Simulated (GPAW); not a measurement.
Records of electronic-structure calculations.

### Mo2NCl2 MXene monolayer: simulated STM images

The cell holds 5 atoms: 2 Cl, 2 Mo and 1 N. Cell: a = 2.971 Å, b = 2.971 Å, c = 22.405 Å, α = 90.0°, β = 90.0°, γ = 120.0°. Vacuum lies along c.

- method: GPAW, PAW setups; slab in vacuum (and 1 further level or step)
- program: GPAW 26.7.0
- settings of one run: mode pw, cutoff 500 eV, PBE, k mesh (12, 12), fermi-dirac smearing, smearing width 0.05 eV, nbands 160, dipole on, probe 5.8 Å, height 3.5 Å, vac 8 Å, STM (-0.5, 0.5) V
- cost: 2 runs, 27 min in all on 1 thread of Arm Neoverse V1, shared host (the runs of this entry)
- notes: This run has no spin polarisation, although Mo can carry a moment. The cell holds an odd number of electrons, so without spin polarisation it must come out metallic and without a moment, whatever its true state. The layer’s cell and atoms come from the relaxation; spin-orbit coupling and temperature are left out.
- work function, upper and lower face: 4.311 and 4.304 eV
- dipole along the normal: -2.2e-4 e Å, near the numerical noise
- corrugation at -0.5 V: 0.0367 Å
- corrugation at 0.5 V: 0.0264 Å

In GPAW's constant-current maps the tip height varies by under 0.05 Å at every bias shown (0.037 Å at most), which is near the numerical ripple of the maps: an s-wave tip would see an almost flat surface. Negative sample bias images filled states, positive bias empty ones. The images are of Tersoff-Hamann type: an s-wave tip, no tip-sample forces, heights closer than in a microscope.

[Hosts, paths, dates, database ids (printed as entryN), source tags and the programs' standing remarks are cut or masked in the printed files.]
